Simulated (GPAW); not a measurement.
Some values are withheld and marked by numbers in brackets.

## A 8-layer slab of K(100) in an electric field

The cell holds 8 atoms: 8 K. Its edges and angles: a = 5.230 Å, b = 5.230 Å, c = 32.305 Å, α = 90.0°, β = 90.0°, γ = 90.0°. Vacuum lies along c.

* method: GPAW, PAW setups; slab in vacuum (and 2 further levels or steps)
* program: GPAW 26.7.0
* settings of one run: mode pw, cutoff 400 eV, PBE, k mesh (6, 6), fermi-dirac smearing, smearing width 0.1 eV, nbands 160, dipole on, probe 4.8 Å
* cost: 10 runs, 1.7 h in all on 1 thread of Arm Neoverse V1, shared host (the runs of this entry)
* notes: The in-plane lattice was kept as typed, which isn’t the functional’s own and leaves some strain; spin-orbit coupling and temperature are left out.
* work function, both faces: 2.24 eV
* dipole along the normal: 1.7e-5 e Å, near the numerical noise
* induced dipole per field: [1]
* out-of-plane polarisability per area, α/(ε0 A): 23.5 Å

Fill in the bracketed values.

[1] induced dipole per field (K(100)): 3.55 e Å per V/Å. The field induces 3.55 e Å per V/Å, a polarisable thickness α/(ε0 A) of 23.5 Å beside 18.3 Å between the outermost nuclei. A perfect conductor would give the distance between its two image planes; a dielectric of thickness t gives t(1 - 1/ε).

[Hosts, paths, dates, database ids (printed as entryN), source tags and the programs' standing remarks are cut or masked in the printed files.]
